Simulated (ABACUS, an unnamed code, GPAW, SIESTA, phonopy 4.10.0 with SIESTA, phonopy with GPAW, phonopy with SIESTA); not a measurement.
# AlTl3 (Pm-3m): zone-centre modes from displaced atoms, part 2 of 2

Wanted: relaxed cell and Γ modes of AlTl3 (Pm-3m), from more than one program.

GPAW 26.7.0; DFT LDA, scalar-relativistic, plane waves, GPAW PAW setups (first level; the others are named where they enter).

So far. Step 5 (Displaced cells, GPAW LDA (own cell)): The largest force components lie between 0.022 and 0.046 eV/Å. Step 6 (Force constants by phonopy, GPAW LDA (own cell)): The lowest optical mode at Γ lies at 43 cm⁻¹.

The structure was built from a prototype and need not be the compound's stable phase.

## Step 7: The level's own cell, SIESTA PBEsol DZP

A level has its own equilibrium cell, which is sought here; levels that aren't relaxed below take the first one's cell. Strictly confined atomic orbitals (DZP) keep the basis small; forces then carry an error of the basis and a ripple from the real-space grid.

This step: DFT PBEsol, numerical atomic orbitals (DZP), PseudoDojo norm-conserving pseudopotentials converted to PSML (SIESTA 5.4.2).

relax.py

```python
import os
import numpy as np
from ase.io import read, write
from ase.units import Rydberg
from ase.calculators.siesta import Siesta
from ase.calculators.siesta.parameters import Species
from ase.constraints import FixSymmetry
from ase.optimize import BFGS
from ase.filters import FrechetCellFilter

def calculator(label):
    return Siesta(label='siesta', directory=label, command='mpirun -n 2 siesta < PREFIX.fdf > PREFIX.out', xc='PBEsol', basis_set='DZP',
                  energy_shift=0.01 * Rydberg, mesh_cutoff=800 * Rydberg, spin='non-polarized', pseudo_path=os.path.abspath('pseudo'), symlink_pseudos=True,
                  species=[Species(symbol=e, basis_set='DZP', pseudopotential=e + '.psml') for e in ['Al', 'Tl']],
                  fdf_arguments={'kgrid.MonkhorstPack': ['10 0 0 0.0', '0 10 0 0.0', '0 0 10 0.0'], 'SCF.DM.Tolerance': 1e-6, 'MaxSCFIterations': 200, 'SCF.MustConverge': True,
                                 'ElectronicTemperature': '0.1 eV', 'SCF.Mixer.Weight': 0.2, 'SCF.Mixer.History': 8, 'Diag.ParallelOverK': True,
                                 'Grid.CellSampling': ['0.5 0.5 0.0', '0.5 0.0 0.5', '0.0 0.5 0.5']})

atoms = read('POSCAR')
atoms.set_constraint(FixSymmetry(atoms, symprec=1e-3))
atoms.calc = calculator('relax')
opt = BFGS(FrechetCellFilter(atoms), trajectory='relax.traj')
if not opt.run(fmax=0.002, steps=80):
    raise RuntimeError('relaxation not converged')
print('cell', atoms.cell.cellpar().round(4), 'volume per atom', round(atoms.get_volume() / len(atoms), 4))
```

POSCAR

```
Al Tl
 1.0000000000000000
     4.6291050000000000    0.0000000000000000    0.0000000000000000
     0.0000000000000000    4.6291050000000000    0.0000000000000000
     0.0000000000000000    0.0000000000000000    4.6291050000000000
 Al  Tl 
   1   3
Direct
  0.0000000000000000  0.0000000000000000  0.0000000000000000
  0.0000000000000000  0.5000000000000000  0.5000000000000000
  0.5000000000000000  0.0000000000000000  0.5000000000000000
  0.5000000000000000  0.5000000000000000  0.0000000000000000
```

Command:

```console
$ python relax.py
```

Log:

```text
[clock times left out]
Step          Energy          fmax
BFGS:    0    -5014.448234        0.214850
BFGS:    1    -5014.450112        0.196705
BFGS:    2    -5014.460254        0.012172
BFGS:    3    -5014.460288        0.000659
cell [ 4.6739  4.6739  4.6739 90.     90.     90.    ] volume per atom 25.526
```

Relaxation path:

| step | energy less that of the first step (eV) | volume (Å³) |
| --- | --- | --- |
| 1 | 0.0000 | 99.20 |
| 2 | -0.0019 | 99.42 |
| 3 | -0.0120 | 101.94 |
| 4 | -0.0121 | 102.10 |

| conventional cell, symmetrised | before | after | change |
| --- | --- | --- | --- |
| a (Å) | 4.629 | 4.674 | +1.0 % |
| b (Å) | 4.629 | 4.674 | +1.0 % |
| c (Å) | 4.629 | 4.674 | +1.0 % |
| volume (Å³/atom) | 24.80 | 25.53 | +2.9 % |

The relaxed structure:

```xyz
4
Lattice="4.6739 0.0000 0.0000 0.0000 4.6739 0.0000 0.0000 0.0000 4.6739" Properties=species:S:1:pos:R:3 pbc="T T T"
Al    0.0000    0.0000    0.0000
Tl    0.0000    2.3370    2.3370
Tl    2.3370    0.0000    2.3370
Tl    2.3370    2.3370    0.0000
```

Worked out from the results:

```yaml
volume_per_atom: 25.53 Å³
```

Its volume is 2.9 % above that of the first level.

## Step 8: Forces on displaced atoms, SIESTA PBEsol DZP (own cell)

forces.py

```python
import os
import numpy as np
from ase.io import read, write
from ase.units import Rydberg
from ase.calculators.siesta import Siesta
from ase.calculators.siesta.parameters import Species
from glob import glob

def calculator(label):
    return Siesta(label='siesta', directory=label, command='mpirun -n 2 siesta < PREFIX.fdf > PREFIX.out', xc='PBEsol', basis_set='DZP',
                  energy_shift=0.01 * Rydberg, mesh_cutoff=800 * Rydberg, spin='non-polarized', pseudo_path=os.path.abspath('pseudo'), symlink_pseudos=True,
                  species=[Species(symbol=e, basis_set='DZP', pseudopotential=e + '.psml') for e in ['Al', 'Tl']],
                  fdf_arguments={'kgrid.MonkhorstPack': ['10 0 0 0.0', '0 10 0 0.0', '0 0 10 0.0'], 'SCF.DM.Tolerance': 1e-6, 'MaxSCFIterations': 200, 'SCF.MustConverge': True,
                                 'ElectronicTemperature': '0.1 eV', 'SCF.Mixer.Weight': 0.2, 'SCF.Mixer.History': 8, 'Diag.ParallelOverK': True,
                                 'Grid.CellSampling': ['0.5 0.5 0.0', '0.5 0.0 0.5', '0.0 0.5 0.5']})

forces = []
for name in sorted(glob('POSCAR-*')):
    atoms = read(name, format='vasp')
    atoms.calc = calculator(name.replace('POSCAR', 'disp'))
    forces.append(atoms.get_forces())
    print(name, 'energy', round(atoms.get_potential_energy(), 6), 'eV  largest force', round(float(abs(forces[-1]).max()), 5), 'eV/A', flush=True)
np.save('forces.npy', np.array(forces))
```

POSCAR

```
Al Tl
 1.0000000000000000
     4.6739175000000008    0.0000000000000000    0.0000000000000000
     0.0000000000000000    4.6739175000000008    0.0000000000000000
     0.0000000000000000    0.0000000000000000    4.6739175000000008
 Al  Tl 
   1   3
Direct
  0.0000000000000000  0.0000000000000000  0.0000000000000000
  0.0000000000000000  0.5000000000000000  0.5000000000000000
  0.5000000000000000  0.0000000000000000  0.5000000000000000
  0.5000000000000000  0.5000000000000000  0.0000000000000000
```

displace.py

```python
import phonopy
from phonopy.interface.calculator import read_crystal_structure, write_supercells_with_displacements

cell, info = read_crystal_structure('POSCAR', interface_mode='vasp')
ph = phonopy.Phonopy(cell, supercell_matrix=[1, 1, 1], primitive_matrix='P')
ph.generate_displacements(distance=0.02)
write_supercells_with_displacements('vasp', ph.supercell, ph.supercells_with_displacements)
ph.save('phonopy_disp.yaml')
print(len(ph.supercells_with_displacements), 'displaced supercells of', len(ph.supercell), 'atoms')
```

Command:

```console
$ python displace.py
$ python forces.py
```

Log:

```text
POSCAR-001 energy -5014.400582 eV  largest force 0.02025 eV/A
POSCAR-002 energy -5014.400222 eV  largest force 0.04882 eV/A
```

The largest force components lie between 0.020 and 0.049 eV/Å.

## Step 9: Force constants by phonopy, SIESTA PBEsol DZP (own cell)

phonons.py

```python
import numpy as np
import phonopy

ph = phonopy.load('phonopy_disp.yaml', produce_fc=False, is_nac=False)
f = np.load('forces.npy')
ph.forces = f - f.mean(axis=1, keepdims=True)
ph.produce_force_constants()
ph.symmetrize_force_constants()
ph.run_qpoints([[0, 0, 0]])
print('THz', np.round(ph.qpoints.frequencies[0], 3))
ph.set_irreps([0, 0, 0], degeneracy_tolerance=0.05)
ph.show_irreps()
```

Command:

```console
$ python phonons.py
```

Log:

```text
THz [-0.    -0.     0.     1.299  1.299  1.299  2.094  2.094  2.094  3.501
  3.501  3.501]

-------------------------------
  Irreducible representations
-------------------------------
q-point: [0. 0. 0.]
Point group: m-3m
Point group at q-point: m-3m

Original rotation matrices:

     1         2         3         4         5         6
 --------  --------  --------  --------  --------  --------
  1  0  0  -1  0  0   0 -1  0   0  1  0  -1  0  0   1  0  0
  0  1  0   0 -1  0   1  0  0  -1  0  0   0 -1  0   0  1  0
  0  0  1   0  0 -1   0  0  1   0  0 -1   0  0  1   0  0 -1

     7         8         9        10        11        12
 --------  --------  --------  --------  --------  --------
  0  1  0   0 -1  0   1  0  0  -1  0  0   0 -1  0   0  1  0
 -1  0  0   1  0  0   0 -1  0   0  1  0  -1  0  0   1  0  0
  0  0  1   0  0 -1   0  0 -1   0  0  1   0  0 -1   0  0  1

    13        14        15        16        17        18
 --------  --------  --------  --------  --------  --------
 -1  0  0   1  0  0   0  1  0   0 -1  0   0  0  1   0  0 -1
  0  1  0   0 -1  0   1  0  0  -1  0  0   1  0  0  -1  0  0
  0  0 -1   0  0  1   0  0 -1   0  0  1   0  1  0   0 -1  0

    19        20        21        22        23        24
 --------  --------  --------  --------  --------  --------
  0  0  1   0  0 -1   0  0  1   0  0 -1   0  0  1   0  0 -1
  0 -1  0   0  1  0  -1  0  0   1  0  0   0  1  0   0 -1  0
  1  0  0  -1  0  0   0 -1  0   0  1  0  -1  0  0   1  0  0

    25        26        27        28        29        30
 --------  --------  --------  --------  --------  --------
  0  0 -1   0  0  1   0  0 -1   0  0  1   0  0 -1   0  0  1
  1  0  0  -1  0  0   0 -1  0   0  1  0  -1  0  0   1  0  0
  0 -1  0   0  1  0  -1  0  0   1  0  0   0  1  0   0 -1  0

    31        32        33        34        35        36
 --------  --------  --------  --------  --------  --------
  0  0 -1   0  0  1   0  1  0   0 -1  0   1  0  0  -1  0  0
[...]
37        38        39        40        41        42
 --------  --------  --------  --------  --------  --------
[...]
43        44        45        46        47        48
 --------  --------  --------  --------  --------  --------
[...]
Transformation matrix:

 1.000  0.000  0.000
 0.000  1.000  0.000
 0.000  0.000  1.000

Rotation matrices after transformation matrix:

     E         i        C4        S4       C4^2       sgh
 --------  --------  --------  --------  --------  --------
[...]
C4        S4       C4^2       sgh       C2        sgd
 --------  --------  --------  --------  --------  --------
[...]
C4^2       sgh       C2        sgd       C3        S6
 --------  --------  --------  --------  --------  --------
[...]
C2        sgd       C3        S6        C4        S4
 --------  --------  --------  --------  --------  --------
[...]
C3        S6        C2        sgd       C3        S6
 --------  --------  --------  --------  --------  --------
[...]
C4        S4        C3        S6        C4        S4
 --------  --------  --------  --------  --------  --------
[...]
0  1  0   0 -1  0   0  0  1   0  0 -1   0  0  1   0  0 -1
  1  0  0  -1  0  0   1  0  0  -1  0  0   0 -1  0   0  1  0

    C3        S6        C2        sgd       C3        S6
 --------  --------  --------  --------  --------  --------
  0 -1  0   0  1  0  -1  0  0   1  0  0   0 -1  0   0  1  0
  0  0  1   0  0 -1   0  0  1   0  0 -1   0  0 -1   0  0  1
 -1  0  0   1  0  0   0  1  0   0 -1  0   1  0  0  -1  0  0

    C2        sgd       C3        S6        C4        S4
 --------  --------  --------  --------  --------  --------
 -1  0  0   1  0  0   0  1  0   0 -1  0   1  0  0  -1  0  0
  0  0 -1   0  0  1   0  0 -1   0  0  1   0  0 -1   0  0  1
  0 -1  0   0  1  0  -1  0  0   1  0  0   0  1  0   0 -1  0

Character table:

  1 (  -0.000): T1u
    ( 3,   0.0) ( 3, 180.0) ( 1,   0.0) ( 1, 180.0) ( 1, 180.0) ( 1,   0.0)
    ( 1,   0.0) ( 1, 180.0) ( 1, 180.0) ( 1,   0.0) ( 1, 180.0) ( 1,   0.0)
    ( 1, 180.0) ( 1,   0.0) ( 1, 180.0) ( 1,   0.0) ( 0,   0.0) ( 0,   0.0)
    ( 1, 180.0) ( 1,   0.0) ( 0,   0.0) ( 0,   0.0) ( 1,   0.0) ( 1, 180.0)
    ( 0,   0.0) ( 0,   0.0) ( 1, 180.0) ( 1,   0.0) ( 0,   0.0) ( 0,   0.0)
    ( 1,   0.0) ( 1, 180.0) ( 0,   0.0) ( 0,   0.0) ( 1,   0.0) ( 1, 180.0)
    ( 0,   0.0) ( 0,   0.0) ( 1, 180.0) ( 1,   0.0) ( 0,   0.0) ( 0,   0.0)
    ( 1, 180.0) ( 1,   0.0) ( 0,   0.0) ( 0,   0.0) ( 1,   0.0) ( 1, 180.0)

  4 (   1.299): T2u
    ( 3,   0.0) ( 3, 180.0) ( 1, 180.0) ( 1,   0.0) ( 1, 180.0) ( 1,   0.0)
    ( 1, 180.0) ( 1,   0.0) ( 1, 180.0) ( 1,   0.0) ( 1,   0.0) ( 1, 180.0)
    ( 1, 180.0) ( 1,   0.0) ( 1,   0.0) ( 1, 180.0) ( 0,   0.0) ( 0,   0.0)
    ( 1,   0.0) ( 1, 180.0) ( 0,   0.0) ( 0,   0.0) ( 1, 180.0) ( 1,   0.0)
    ( 0,   0.0) ( 0,   0.0) ( 1,   0.0) ( 1, 180.0) ( 0,   0.0) ( 0,   0.0)
    ( 1, 180.0) ( 1,   0.0) ( 0,   0.0) ( 0,   0.0) ( 1, 180.0) ( 1,   0.0)
    ( 0,   0.0) ( 0,   0.0) ( 1,   0.0) ( 1, 180.0) ( 0,   0.0) ( 0,   0.0)
    ( 1,   0.0) ( 1, 180.0) ( 0,   0.0) ( 0,   0.0) ( 1, 180.0) ( 1,   0.0)

  7 (   2.094): T1u
[...]
10 (   3.501): T1u
    ( 3,   0.0) ( 3, 180.0) ( 1,   0.0) ( 1, 180.0) ( 1, 180.0) ( 1,   0.0)
    ( 1,   0.0) ( 1, 180.0) ( 1, 180.0) ( 1,   0.0) ( 1, 180.0) ( 1,   0.0)
    ( 1, 180.0) ( 1,   0.0) ( 1, 180.0) ( 1,   0.0) ( 0,   0.0) ( 0,   0.0)
    ( 1, 180.0) ( 1,   0.0) ( 0,   0.0) ( 0,   0.0) ( 1,   0.0) ( 1, 180.0)
    ( 0,   0.0) ( 0,   0.0) ( 1, 180.0) ( 1,   0.0) ( 0,   0.0) ( 0,   0.0)
    ( 1,   0.0) ( 1, 180.0) ( 0,   0.0) ( 0,   0.0) ( 1,   0.0) ( 1, 180.0)
    ( 0,   0.0) ( 0,   0.0) ( 1, 180.0) ( 1,   0.0) ( 0,   0.0) ( 0,   0.0)
    ( 1, 180.0) ( 1,   0.0) ( 0,   0.0) ( 0,   0.0) ( 1,   0.0) ( 1, 180.0)
```

Numbers from this step:

```yaml
highest_optical_zone_centre_mode_no_lo_to_term: 116.8 cm⁻¹
lowest_optical_zone_centre_mode: 43.32 cm⁻¹
```

No LO-TO term; unit eigenvectors of the mass-weighted matrix. Modes at Γ, with each element's share of the kinetic energy:

| mode | frequency (cm⁻¹) | symmetry | Al % | Tl % |
| --- | --- | --- | --- | --- |
| 1 | 0.0 | T1u | 4 | 96 |
| 2 | 0.0 | T1u | 4 | 96 |
| 3 | 0.0 | T1u | 4 | 96 |
| 4 | 43.3 | T2u | 0 | 100 |
| 5 | 43.3 | T2u | 0 | 100 |
| 6 | 43.3 | T2u | 0 | 100 |
| 7 | 69.9 | T1u | 33 | 67 |
| 8 | 69.9 | T1u | 33 | 67 |
| 9 | 69.9 | T1u | 33 | 67 |
| 10 | 116.8 | T1u | 63 | 37 |
| 11 | 116.8 | T1u | 63 | 37 |
| 12 | 116.8 | T1u | 63 | 37 |

The highest optical mode goes from 117.9 cm⁻¹ in the first level to 116.8 cm⁻¹, in a cell 2.9 % larger.

## Step 10: The two compared: GPAW LDA 600 (own cell) and SIESTA PBEsol DZP (own cell)

Modes are matched by rank at each shared wavevector, so modes of unlike symmetry can be paired where their order differs.

Worked out from the results:

| Item | Value |
| --- | --- |
| root-mean-square difference | 1.15 cm⁻¹ |
| largest difference | 1.55 cm⁻¹ |

Mode numbers are those of the first run; the acoustic modes at Γ are left out. Frequencies side by side, by row:

| q (reciprocal lattice) | mode | GPAW LDA 600 (own cell) (cm⁻¹) | SIESTA PBEsol DZP (own cell) (cm⁻¹) |
| --- | --- | --- | --- |
| 0 0 0 | 4 | 42.72 | 43.32 |
| 0 0 0 | 5 | 42.72 | 43.32 |
| 0 0 0 | 6 | 42.72 | 43.32 |
| 0 0 0 | 7 | 71.41 | 69.86 |
| 0 0 0 | 8 | 71.41 | 69.86 |
| 0 0 0 | 9 | 71.41 | 69.86 |
| 0 0 0 | 10 | 117.9 | 116.8 |
| 0 0 0 | 11 | 117.9 | 116.8 |
| 0 0 0 | 12 | 117.9 | 116.8 |

The largest difference on the solved modes is 1.55 cm⁻¹, 1.3 % of the first level's highest frequency.

## Step 11: All levels side by side

Results are set side by side.

Optical modes at the zone centre, no LO-TO term. Levels:

| level | volume (Å³/atom) | highest (cm⁻¹) | median (cm⁻¹) | lowest optical (cm⁻¹) | imaginary modes |
| --- | --- | --- | --- | --- | --- |
| GPAW LDA 600 (own cell) | 24.8 | 117.9 | 71.4 | 42.7 | 0 |
| SIESTA PBEsol DZP (own cell) | 25.53 | 116.8 | 69.9 | 43.3 | 0 |

The highest mode spans 116.8 to 117.9 cm⁻¹ over the rows.

## Step 12: What came out

| Quantity | Value |
| --- | --- |
| space group after relaxation | Pm-3m |
| highest and lowest optical mode, GPAW LDA 600 (own cell) | 118 and 43 cm⁻¹ |
| highest and lowest optical mode, SIESTA PBEsol DZP (own cell) | 117 and 43 cm⁻¹ |
| highest optical zone-centre mode (no LO-TO term) (first level) | 117.9 cm⁻¹ |

In words: With GPAW LDA the optical modes of AlTl3 at the zone centre run from 43 to 118 cm⁻¹, so it is stable at Γ. Each in its own relaxed cell, SIESTA PBEsol DZP misses GPAW LDA 600 by 0.98 % of its highest frequency (root mean square). Where modes are paired by rank, a crossing of modes can hide larger changes than these shares show. No phonons were obtained from ABACUS PBEsol. No row of the table has an imaginary mode at the zone centre; other wavevectors were not solved. These are harmonic frequencies at zero temperature: anharmonic shifts and linewidths and thermal expansion are left out. Spin-orbit coupling is left out, which can matter for the heavy elements here. In a metal the frequencies hang on the k mesh and the smearing, most of all near Kohn anomalies. The unnamed code's run uses PAW files made for PBE under another functional. The structure is a hypothetical one, built on a prototype. The electrons are smeared by 0.1 eV in the forces, which acts like an electron temperature; in a metal or semimetal, modes can move by several per cent with it and with the k mesh.

[Host names and launcher messages were left out of these logs when they were recorded.]

[Logs are printed without paths, hosts, clocks, repeated set-up lines and the standing remarks that a program may print on its own settings, such as how far it seeks lower states.]

[Hosts, paths, dates, database ids (printed as entryN), source tags and the programs' standing remarks are cut or masked in the printed files.]
